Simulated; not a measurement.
# Calculated records

A hypothetical structure for FeCu2. The structure is tetragonal, space group I4/mmm (No. 139). Conventional cell: a = 2.540 Å, b = 2.540 Å, c = 11.101 Å, α = 90.00°, β = 90.00°, γ = 90.00°. Nearest to Cu lie 8 Cu at 2.54 to 2.58 Å and 4 Fe at 2.58 Å. Nearest to Fe lie 4 Fe at 2.54 Å and 8 Cu at 2.58 Å. Farther neighbours are not listed. The calculation used DFT, PBE, plane-wave PAW, files of the set soft_1, scalar-relativistic, ferromagnetic start, cell and ions relaxed at zero pressure; PAW set soft_1, with cutoff 420 eV, 12×12×12 k-mesh, Fermi-Dirac occupations, smearing width 0.05 eV, collinear spin, PAW set soft 1, starting moments 0.6 0.6 3 μB. The space group, relaxed is I4/mmm, the conventional cell is a = 2.540, b = 2.540, c = 11.101 Å; α = 90.0°, β = 90.0°, γ = 90.0° and the volume per atom is 11.93 Å³ (guess 12.66). The total moment is 2.67 μB in the cell of 3 atoms. It took 1 run, 99 s in all on 4 threads of Intel Xeon Platinum 8488C (Sapphire Rapids), shared host (the runs of this entry). FeCu2 relaxes to I4/mmm with a = 2.540, b = 2.540 and c = 11.101 Å. The guessed volume was 6 % too large. The run is spin-polarised, with a total moment of 2.67 μB a cell (absolute 2.98).

```
Cu Fe
1.0
    -1.26982    1.26982    5.55030
     1.26982   -1.26982    5.55030
     1.26982    1.26982   -5.55030
Cu Fe
2 1
Direct
  0.66669 0.66669 0.00000
  0.33331 0.33331 0.00000
  0.00000 0.00000 0.00000
```

[Logs are printed without paths, hosts, clocks, repeated set-up lines and the standing remarks that a program may print on its own settings, such as how far it seeks lower states.]

[Hosts, paths, dates, database ids (printed as entryN), source tags and the programs' standing remarks are cut or masked in the printed files.]
